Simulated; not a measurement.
Entries from a set of simulations; values are calculated unless marked as measured. Some values are withheld and marked by numbers in brackets.

```xyz
8
Lattice="2.759 2.759 0.000 -2.759 2.759 0.000 0.000 0.000 11.004" Properties=species:S:1:pos:R:3 pbc="T T T" subject="(NaCl)2(LiBr)2 [001] superlattice, started as rocksalt type: phonons and vibrational spectra" method="DFT PBEsol, scalar-relativistic, plane waves, PAW" program="unnamed code" settings_of_one_run="cutoff 420 eV, 8×8×2 k-mesh, fixed occupations" cost="3 runs, 2.5 min in all on 4 threads of AMD EPYC 9R14 (Zen 4), shared host (the runs of this entry)" notes="The structure was built from a prototype and need not be the compound’s stable phase. The starting cell was built on a prototype and not taken from a measurement, so the phase need not exist. These are harmonic frequencies at zero temperature: anharmonic shifts, linewidths and thermal expansion are left out." space_group_after_relaxation_within_0p01_a="P4/nmm" volume_per_atom="20.9 Å³" gap_on_the_k_mesh="4.59 eV" highest_optical_mode_at_the_zone_centre_no_lo_to_term="[1]" top_of_the_zone_centre_spectrum_with_the_field="304 cm⁻¹" lowest_optical_zone_centre_mode="56.1 cm⁻¹" mean_high_frequency_dielectric_constant="3.02" mean_static_dielectric_constant="11.1" largest_born_charge_third_of_the_trace="1.20 e" imaginary_modes_at_gamma_the_only_wavevector_solved="none"
Br    0.000    2.759    5.578
Br    0.000    0.000    8.176
Cl    0.000    2.759   -0.082
Cl    0.000    0.000    2.833
Li    0.000    0.000    5.473
Li    0.000    2.759    8.282
Na    0.000    0.000    0.027
Na    0.000    2.759    2.724
```

Fill in the bracketed values.

[1] highest optical mode at the zone centre (no LO-TO term) ((NaCl)2(LiBr)2 [001] superlattice, started as rocksalt type): 244 cm⁻¹. Without the field, the optical modes at Γ span 56 to 244 cm⁻¹.

[Logs are printed without paths, hosts, clocks, repeated set-up lines and the standing remarks that a program may print on its own settings, such as how far it seeks lower states.]

[Hosts, paths, dates, database ids (printed as entryN), source tags and the programs' standing remarks are cut or masked in the printed files.]
